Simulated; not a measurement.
# From PBE to G0W0: SnSe2/SnSe2 (1T multilayer), part 2 of 2

Wanted: the gap of SnSe2/SnSe2 (1T multilayer) with a many-body correction, and the time that it takes.

PBE, then G0W0 on it, plane waves, PAW. Known limits of the many-body steps: finite bands, screening cutoff and k mesh; no spin-orbit coupling in G0W0; screening cutoff under 40 eV in some runs.

So far. Step 2 (Relaxation): The program's warnings for this run: band table not solved further. Step 3 (Bands along the symmetry lines): Over mesh and path the gap is 0.664 eV, from k = (0.150, 0.000, 0.000) to k = (0.500, 0.000, 0.000). The least direct gap found is 0.935 eV, at k = (0.500, 0.000, 0.000).

In doubt: masses and optical values from hybrid runs of this build are listed as unsure (in some of the runs), which bears on the screening that GW takes from such a start.

### 4. The quasiparticle correction

G0W0 replaces the xc potential by a self-energy built once from the orbitals of the start. Levels are corrected in the window of bands that the input names, at points of the mesh.

This step: G0W0 on PBE, plane waves, PAW; PAW set soft_1.

File input.yaml:

```yaml
crystal:
  lattice:
    - [3.8393244952, 0.0, 0.0]
    - [-1.9196622476, 3.3249525462, 0.0]
    - [0.0, 0.0, 41.5]
  atoms:
    - { symbol: Sn, position: [0.0, 0.0, 0.4280748414] }
    - { symbol: Se, position: [0.3333333333, 0.6666666667, 0.4664791567] }
    - { symbol: Se, position: [0.6666666667, 0.3333333333, 0.3896829254] }
    - { symbol: Sn, position: [0.0, 0.0, 0.5719251586] }
    - { symbol: Se, position: [0.3333333333, 0.6666666667, 0.6103170746] }
    - { symbol: Se, position: [0.6666666667, 0.3333333333, 0.5335208433] }
  periodic: [true, true, false]
kpoints:
  mp_grid: { grid: [6, 6, 1] }
hamiltonian:
  xc: pbe
  pseudopotentials: { kind: paw, paw: { folder: soft_1 } }
scf:
  occupations: { method: fixed }
  convergence: { dr2_threshold: 1.0e-10 }
gw:
  n_empty_bands: 704
  ecut_chi: 70.0
  qp_bands: [v2, c2]
  qp_kpoints: band_edges
  screening: { model: contour_deformation }
```

On the command line:

```
$ dft run input.yaml --threads 3 --pin off --max-ram 92160MiB --backend cuda --events-out ev --progress --plain --runs-dir out --devices 1 --max-vram 13GiB
```

Numbers of over 12 decimals in the logs are rounded to 6 here.

Output:

```text
GPUs: using 1 of 1 available (devices: 1).
[...]
GPU FFT provider: cuFFT
GPU libraries: cuBLAS 13.8.2, cuFFT 12.4.0, cuSOLVER 12.3.4
Crystal: 6 atoms, lattice volume = 529.771 Å³
Basis set: ecut = 420 eV, 10339 PW (Γ)
Bands: 56, of which v1, the nominal top of the filled ones, is band 46 counted from 1 (45 counted from 0)
Symmetry: 12 space group operations
[...]
k-points: 7 of 36
[...]
GPU buffer pool allocated for 209952 grid points (all kernels)
[...]
SCF iter  13: F=-33926.883043 eV  HF=-33926.883043 eV  |F-HF|=5.09e-11  |Δ(HF+E_count)|=  7.28e-12  Δρ=5.02e-8  dr2=6.11e-11  ethr=1.00e-12  ⟨swp⟩=22.1  Hψ=2462  notcnv=0
SCF 1 converged in 13 iterations: F = -33926.883043 eV  dr2 = 6.11e-11
[...]
the band table was solved once the SCF had ended and its energy, with any forces and stress, was formed, with the checks that follow a solve (2002 applications of the Hamiltonian). They found nothing against the state; the energy, forces and stress were not computed again (output.eigenvalues in the input reference)
[...]
G₀W₀ screening: q 1/7
[... further progress lines ...]
SCF converged after 13 iterations
Free energy (F): -33926.883043 eV
[...]
Internal energy: -33926.883043 eV  (E = F + TS)
E sigma→0 (E₀):  -33926.883043 eV
Fermi energy:    -5.942849 eV
[...]
--- Band table (eV; the first three rows and the last of 7) ---
  k-point 0: bands = [... 42 lower, -6.1672, -6.1672, -6.0452, -6.0452, -4.6881, -3.7969, -2.9251, -2.8126, ... 6 higher]
  k-point 1: bands = [... 42 lower, -7.0865, -6.2044, -6.1462, -5.9428, -3.9454, -3.6410, -2.2192, -1.8517, ... 6 higher]
  k-point 2: bands = [... 42 lower, -6.9738, -6.4544, -6.3968, -6.1032, -4.8549, -4.4766, -1.9288, -1.6809, ... 6 higher]
  k-point 6: bands = [... 42 lower, -7.2703, -7.2703, -6.4693, -6.4693, -4.6051, -3.8526, -1.1435, -1.1435, ... 6 higher]
  ° read free of the cell's end (the report's vacuum.weakly_bound_levels)
--- G₀W₀: contour deformation, 7 samples at zero and on the imaginary axis and 2 off it, 36 q-points, 704 empty bands' worth ---
  eigenvalues of the whole cell's RPA ε∞ on this k-mesh (on a slab, of 1 + 4πα/V) = 1.2547, 4.6663, 4.6663; static W/v taken at q = 0 is 0.383003
  gw.qp_kpoints: band_edges: 7 of 7 stored k-points solved, in 1 pass; an edge of the gap read off the rows below is read off those points alone
    ik  band        ε_KS         Σx   Σc(E_QP)       V_xc       Z   E_QP_lin       E_QP  E_QP is
     0    45     -6.0452   -17.4884     1.6329   -15.5373  0.7121    -6.3676    -6.3633  root
     0    46     -6.0452   -17.4884     1.6329   -15.5373  0.7121    -6.3676    -6.3633  root
     0    47     -4.6881   -11.7018    -2.7140   -14.8142  0.7514    -4.2851    -4.2898  root
     0    48     -3.7969   -11.7795    -3.0343   -15.2730  0.7367    -3.3289    -3.3376  root
     1    45     -6.1462   -17.3951     1.7404   -15.3204  0.7077    -6.4853    -6.4804  root
     1    46     -5.9428   -17.5066     1.6312   -15.5547  0.7139    -6.2676    -6.2636  root
     1    47     -3.9454   -11.7360    -3.0585   -15.2369  0.7261    -3.4961    -3.5030  root
     1    48     -3.6410   -12.0205    -3.1983   -15.6942  0.7191    -3.1574    -3.1657  root
     2    45     -6.3968   -17.2604     1.8624   -15.0437  0.7003    -6.7580    -6.7510  root
     2    46     -6.1032   -17.4293     1.7086   -15.3834  0.7101    -6.4455    -6.4405  root
     2    47     -4.8549   -11.2212    -2.7550   -14.3335  0.7374    -4.4935    -4.4977  root
     2    48     -4.4766   -10.8120    -3.0556   -14.2512  0.7345    -4.0873    -4.0931  root
     3    45     -6.5321   -17.2215     1.9267   -14.9332  0.6943    -6.8999    -6.8936  root
     3    46     -6.2106   -17.3979     1.7539   -15.2990  0.7074    -6.5612    -6.5555  root
     3    47     -5.2756   -10.9508    -2.6730   -13.9534  0.7398    -4.9431    -4.9460  root
     3    48     -4.9297   -11.3045    -2.6740   -14.3058  0.7379    -4.5992    -4.6025  root
     4    45     -6.5692   -16.9317     2.0065   -14.5325  0.6991    -6.9708    -6.9620  root
     4    46     -6.0492   -17.2985     1.7422   -15.2094  0.7122    -6.4011    -6.3960  root
     4    47     -3.8899   -11.7212    -3.1882   -15.3622  0.7163    -3.4271    -3.4372  root
     4    48     -3.8587   -12.0665    -3.1075   -15.6317  0.7150    -3.3941    -3.4011  root
     5    45     -6.5442   -16.7834     1.8252   -14.6028  0.6993    -6.9064    -6.8997  root
     5    46     -6.3785   -17.1719     1.9364   -14.8545  0.7034    -6.7671    -6.7594  root
     5    47     -4.4363   -11.5648    -2.8695   -14.8301  0.7283    -4.0342    -4.0405  root
     5    48     -4.2271   -11.5857    -3.0254   -15.0328  0.7217    -3.7994    -3.8054  root
     6    45     -6.4693   -17.0475     1.9200   -14.7540  0.7002    -6.8502    -6.8427  root
     6    46     -6.4693   -17.0475     1.9200   -14.7540  0.7002    -6.8502    -6.8427  root
     6    47     -4.6051   -10.8723    -2.9119   -14.1638  0.7332    -4.2206    -4.2256  root
     6    48     -3.8526   -11.4821    -3.3289   -15.2713  0.7087    -3.3804    -3.3923  root
```

Elapsed: 59 s, on 1 × NVIDIA H100 80GB HBM3 (shared by 6 runs) with 3 threads of AMD EPYC 7R13 (Zen 3), shared host; peak memory 2.8 GiB.

Numbers from this step:

```
bands summed                                    : 750
plane waves in the screening matrix             : 747
q-points in the mesh                            : 36
G0W0 gap over the corrected points              : 1.318 eV
k of the valence top                            : 0, 0.1667, 0
k of the conduction bottom                      : 0, -0.5, 0
starting gap on the mesh                        : 0.6673 eV
Z at the valence top                            : 0.7139
Z at the conduction bottom                      : 0.7398
least direct G0W0 gap over the corrected points : 1.609 eV
```

Over all 7 irreducible mesh points the G0W0 gap is 1.318 eV, from k = (0.000, 0.167, 0.000) to k = (0.000, -0.500, 0.000). The PBE gap of this run on the mesh is 0.667 eV. The two states that bound the G0W0 gap lie that far apart at the start, so the correction of the gap is 1.318 − 0.667 = +0.651 eV.

Labels follow the order of the start: v1 is the top filled band, c1 the lowest empty one; levels that stay degenerate share a row, the window can cut a multiplet, doubted levels are not marked in this list, bands outside the window were not corrected, and the list may be a part of the corrected levels. The levels before and after the correction (eV, zero at the valence-band top of each column):

|  | conduction bottom | valence top |
| --- | --- | --- |
| Kohn-Sham | 0.67 | 0.00 |
| G0W0 | 1.32 | 0.00 |

|  | level | occupation | energy (eV) |
| --- | --- | --- | --- |
| Kohn-Sham | (0 0.167 0) v2 | 2 | -0.203 |
| Kohn-Sham | (0 0.167 0) v1 | 2 | 0.000 |
| Kohn-Sham | (0 0.167 0) c1 | 0 | 1.997 |
| Kohn-Sham | (0 0.167 0) c2 | 0 | 2.302 |
| Kohn-Sham | (0 -0.5 0) v2 | 2 | -0.589 |
| Kohn-Sham | (0 -0.5 0) v1 | 2 | -0.268 |
| Kohn-Sham | (0 -0.5 0) c1 | 0 | 0.667 |
| Kohn-Sham | (0 -0.5 0) c2 | 0 | 1.013 |
| G0W0 | (0 0.167 0) v2 | 2 | -0.217 |
| G0W0 | (0 0.167 0) v1 | 2 | 0.000 |
| G0W0 | (0 0.167 0) c1 | 0 | 2.761 |
| G0W0 | (0 0.167 0) c2 | 0 | 3.098 |
| G0W0 | (0 -0.5 0) v2 | 2 | -0.630 |
| G0W0 | (0 -0.5 0) v1 | 2 | -0.292 |
| G0W0 | (0 -0.5 0) c1 | 0 | 1.318 |
| G0W0 | (0 -0.5 0) c2 | 0 | 1.661 |

The parts of the quasiparticle energy for the two states that bound the G0W0 gap, in eV on the run's own scale (QP = start + Σx + Σc − Vxc, with Σc at the quasiparticle energy):

| edge | k | band | start | Σx | Σc | Vxc | Z | QP |
| --- | --- | --- | --- | --- | --- | --- | --- | --- |
| valence top | (0.000, 0.167, 0.000) | 46 | −5.943 | −17.507 | 1.631 | −15.555 | 0.714 | −6.264 |
| conduction bottom | (0.000, -0.500, 0.000) | 47 | −5.276 | −10.951 | −2.673 | −13.953 | 0.740 | −4.946 |

### 5. Spin-orbit coupling in PBE

This run has two-component orbitals with spin-orbit coupling.

This step: DFT, PBE with spin-orbit coupling, plane waves, PAW; PAW set soft_1.

input.yaml: that of step 4 with these lines changed.

```diff
@@ -15,13 +15,21 @@
   mp_grid: { grid: [6, 6, 1] }
+  band_path:
+    path:
+      - [0.0, 0.0, 0.0]
+      - [0.5, 0.0, 0.0]
+      - [0.3333333333, 0.3333333333, 0.0]
+      - [0.15, 0.0, 0.0]
+    npoints: 1
 hamiltonian:
   xc: pbe
-  pseudopotentials: { kind: paw, paw: { folder: soft_1 } }
+  pseudopotentials: { kind: paw_fr, paw: { folder: soft_1 } }
 scf:
-  occupations: { method: fixed }
-  convergence: { dr2_threshold: 1.0e-10 }
-gw:
-  n_empty_bands: 704
-  ecut_chi: 70.0
-  qp_bands: [v2, c2]
-  qp_kpoints: band_edges
-  screening: { model: contour_deformation }
+  occupations: { method: fermi_dirac, width: 0.02 }
+  n_extra_bands: 12
+magnetization:
+  noncollinear: true
+  spin_orbit: true
+output:
+  eigenvalues: true
+  forces: true
+  stress: true
```

Output:

```text
[...]
GPUs: using 1 of 1 available (devices: 1).
[...]
non-collinear run that drives no moment, with spin-orbit: no starting moment large enough to seed its density (crystal.atoms[].spin), no starting occupations that ask for one, no magnetisation constraint and no magnetic field, so the semilocal B_xc is pinned to zero
[...]
GPU FFT provider: cuFFT
GPU libraries: cuBLAS 13.8.2, cuFFT 12.4.0, cuSOLVER 12.3.4
Crystal: 6 atoms, lattice volume = 529.771 Å³
Basis set: ecut = 420 eV, 10339 PW (Γ), exchange–correlation on 54×54×576 points (8 copies of the dense FFT grid, shifted against one another)
Bands: 104, of which v1, the nominal top of the filled ones, is band 92 counted from 1 (91 counted from 0)
Symmetry: 12 space group operations + 12 with time reversal
[...]
k-points: 7 of 36
Projection manifold: j_resolved (fully-relativistic pseudo-atomic orbitals)
[...]
GPU buffer pool allocated for 209952 grid points (all kernels)
[...]
SCF iter   1: F=—  HF=-33932.350813 eV  |F-HF|=—  |Δ(HF+E_count)|=         —  Δρ=1.59e-2  dr2=2.00e0  dr2_m=0.00e0 (ungated)  ethr=2.19e-3  |M|=0.00e0 ∫|m|=0.00e0 μB  |m|>n=0.0e0 m-floor=0.0e0 τ_xc=0.0e0  β_m=0.30  ⟨swp⟩=1.6  Hψ=2555  notcnv=0
[...]
spin=Noncollinear: Resta preconditioning applied to the charge; magnetization (m_x, m_y, m_z) channels mix plain (no charge-response kernel on spin).
[...]
site 0: m = (+0.0000, +0.0000, +0.0000) μB, |m| = 0.0000 μB  (R = 1.13 Å)
  site 1: m = (+0.0000, +0.0000, +0.0000) μB, |m| = 0.0000 μB  (R = 1.13 Å)
  site 2: m = (+0.0000, +0.0000, +0.0000) μB, |m| = 0.0000 μB  (R = 1.13 Å)
  site 3: m = (+0.0000, +0.0000, +0.0000) μB, |m| = 0.0000 μB  (R = 1.13 Å)
  site 4: m = (+0.0000, +0.0000, +0.0000) μB, |m| = 0.0000 μB  (R = 1.13 Å)
  site 5: m = (+0.0000, +0.0000, +0.0000) μB, |m| = 0.0000 μB  (R = 1.13 Å)
Free energy (F): -33931.829095 eV
[...]
Internal energy: -33931.829095 eV  (E = F + TS)
E sigma→0 (E₀):  -33931.829095 eV
Entropy (-TS):   -0.000000 eV (-0.000 meV/atom)
Fermi energy:    -5.573070 eV
[...]
--- Forces (eV/Å), atoms counted from 1 ---
  atom   1  Sn     0.00000000     0.00000000    -0.06751924
  atom   2  Se    -0.00000000     0.00000000    -0.02095365
  atom   3  Se     0.00000000    -0.00000000    -0.10094540
  atom   4  Sn     0.00000000    -0.00000000     0.06751924
  atom   5  Se     0.00000000     0.00000000     0.10094540
  atom   6  Se    -0.00000000    -0.00000000     0.02095365
  max |Σ_I F_I| component: 3.47e-18 eV/Å
--- 2D stress c σ (N/m, compression-positive) ---
        2.420846      -0.000000       0.000000
        0.000000       2.420846       0.000000
        0.000000       0.000000       0.000000
  P = ½ c Tr σ = 2.4208 N/m
--- Band table (eV; the first three rows and the last of 7) ---
  k-point 0: bands = [... 88 lower, -6.0291, -6.0291, -5.9078, -5.9078, -4.6700, -4.6700, -3.7816, -3.7816, ... 8 higher]
  k-point 1: bands = [... 88 lower, -6.1283, -6.1283, -5.9054, -5.9054, -3.9412, -3.9412, -3.6338, -3.6338, ... 8 higher]
  k-point 2: bands = [... 88 lower, -6.3644, -6.3644, -6.0736, -6.0736, -4.8424, -4.8424, -4.4657, -4.4657, ... 8 higher]
  k-point 6: bands = [... 88 lower, -6.5090, -6.5090, -6.4266, -6.4266, -4.5984, -4.5984, -3.8461, -3.8461, ... 8 higher]
[key lines of the parts left out:]
SCF converged after 10 iterations
Magnetization: |M| = 0.0000 μB,  M = (+0.0000, +0.0000, +0.0000) μB
```

Run time: 10 s. Hardware: 1 × NVIDIA H100 80GB HBM3 (shared by 6 runs) with 3 threads; peak memory 1.3 GiB.

This step gave:

| Quantity | Value |
| --- | --- |
| gap | 0.6474 eV |
| valence top at | k = (0.150, 0.000, 0.000) |
| conduction bottom at | M |
| least direct gap | 0.9423 eV |
| cell height | 41.5 Å |
| thickness between outer atoms | 9.156 Å |
| ionisation potential (top face) | 5.905 eV |
| electron affinity (top face) | 5.257 eV |

Over mesh and listed points the gap is 0.647 eV, from k = (0.150, 0.000, 0.000) to k = (0.500, 0.000, 0.000). The least direct gap found is 0.942 eV, at k = (0.500, 0.000, 0.000). PBE+SOC against PBE: 0.647 − 0.664 = −0.017 eV, with the same mesh, set of files (read in its fully relativistic form for the spin-orbit run) and cutoff, and both edges at the same k points. The spin-orbit run sees mesh and listed points alone, so its gap is an upper bound: the coupling can move an edge off these points, and the change over the zone, its sign included where it is small, is not known.

### 6. Side by side

Each gap is the least one over the points named; times are wall times on shared hosts, not benchmarks. A G0W0 time includes the run's own self-consistent start. Runs with listed points see these and the mesh alone, so an edge that moves elsewhere is missed. Rows marked * are further runs, not shown as steps, whose inputs differ from the G0W0 step on the same start in the columns given; solver thresholds can differ too. Symmetry makes (0.500, 0.000, 0.000) and (0.000, -0.500, 0.000) one point.

| level | mesh | files, cutoff | bands summed, screening | points | gap (eV) | valence top | conduction bottom | least direct gap (eV) | time |
| --- | --- | --- | --- | --- | --- | --- | --- | --- | --- |
| PBE | 6×6×1 | soft_1 PAW, 420 eV | - | mesh and path | 0.664 | (0.150, 0.000, 0.000) | (0.500, 0.000, 0.000) | 0.935 | 12 s |
| PBE+SOC | 6×6×1 | soft_1 PAW, 420 eV | - | mesh and listed points | 0.647 | (0.150, 0.000, 0.000) | (0.500, 0.000, 0.000) | 0.942 | 10 s |
| G0W0@PBE* | 6×6×1 | soft_1 PAW, 420 eV | 327, 38 eV | all 7 irreducible mesh points | 1.292 | (0.000, 0.167, 0.000) | (0.000, -0.500, 0.000) | 1.602 | 25 s |
| G0W0@PBE | 6×6×1 | soft_1 PAW, 420 eV | 750, 70 eV | all 7 irreducible mesh points | 1.318 | (0.000, 0.167, 0.000) | (0.000, -0.500, 0.000) | 1.609 | 59 s |

### 7. Outcome

```yaml
pbe_gap_over_mesh_and_path: 0.664 eV, from k = (0.150, 0.000, 0.000) to k = (0.500, 0.000, 0.000)
g0w0_pbe_gap_over_all_7_irreducible_mesh_points: 1.318 eV, from k = (0.000, 0.167, 0.000) to k = (0.000, -0.500, 0.000)
pbe_soc_gap_over_mesh_and_listed_points: 0.647 eV
gw_settings: 6×6×1 mesh, 704 empty bands, screening to 70 eV, PAW set soft_1 files
known_limits: finite bands, screening cutoff and k mesh; no spin-orbit coupling in G0W0; screening cutoff under 40 eV in some runs
```

**Reading.** Over all 7 irreducible mesh points the G0W0 gap is 1.318 eV, from k = (0.000, 0.167, 0.000) to k = (0.000, -0.500, 0.000). The PBE gap of this run on the mesh is 0.667 eV. The two states that bound the G0W0 gap lie that far apart at the start, so the correction of the gap is 1.318 − 0.667 = +0.651 eV. The valence state moves by −6.264 − (−5.943) = −0.321 eV and the conduction state by −4.946 − (−5.276) = +0.330 eV, on the run's own scale; with 327 bands the edge states move by −0.026 and +0.599 eV, so the split between the edges depends on the bands and cutoff. Over mesh and path, PBE puts the valence top at k = (0.150, 0.000, 0.000), where no G0W0 correction was computed. The G0W0 gap over the whole zone is therefore not known from this run; at its settings it can only be equal to or under the 1.318 eV found, and no correction is carried over from another point. For the start itself the gap is 0.664 eV over mesh and path and 0.667 eV on the mesh of the G0W0 run. From 327 bands and 38 eV to 750 bands and 70 eV the gap moves by 1.318 − 1.292 = +0.026 eV; bands and screening cutoff rise together, so their parts are not told apart. Two runs can't test a law of convergence, so the limit is not known. G0W0 on other starts in this series, not shown as steps and not all at these settings: 1.691 eV on HSE06 (6×6×1, soft_1 PAW, 373 bands, 42 eV). PBE+SOC against PBE: 0.647 − 0.664 = −0.017 eV, with the same mesh, set of files (read in its fully relativistic form for the spin-orbit run) and cutoff, and both edges at the same k points. The spin-orbit run sees mesh and listed points alone, so its gap is an upper bound: the coupling can move an edge off these points, and the change over the zone, its sign included where it is small, is not known. What spin-orbit coupling does to the G0W0 levels was not computed, so no sum with the G0W0 gap is formed. The G0W0 runs are scalar-relativistic. No pair of G0W0 runs that differ in the mesh alone is shown (6×6×1 is a supercell whose nearest images lie 23 Å apart), so the error from the mesh is not known here. G0W0 is shown with one set of atomic data (soft_1 PAW), so the error from the files is not known here. A screening cutoff under 40 eV is crude: G0W0@PBE with 327 bands at 38 eV.

[Paths, hosts, dates, memory and timing lines, banners, echoed tables and standing remarks are left out of the program output.]

[Logs are printed without paths, hosts, clocks, repeated set-up lines and the standing remarks that a program may print on its own settings, such as how far it seeks lower states.]

[Runs of the session that timed out or met a known fault of the program may be left out.]

[Cells called generated may have been cut or substituted from an entry of the Crystallography Open Database or the Materials Project.]

[Hosts, paths, dates, database ids (printed as entryN), source tags and the programs' standing remarks are cut or masked in the printed files.]
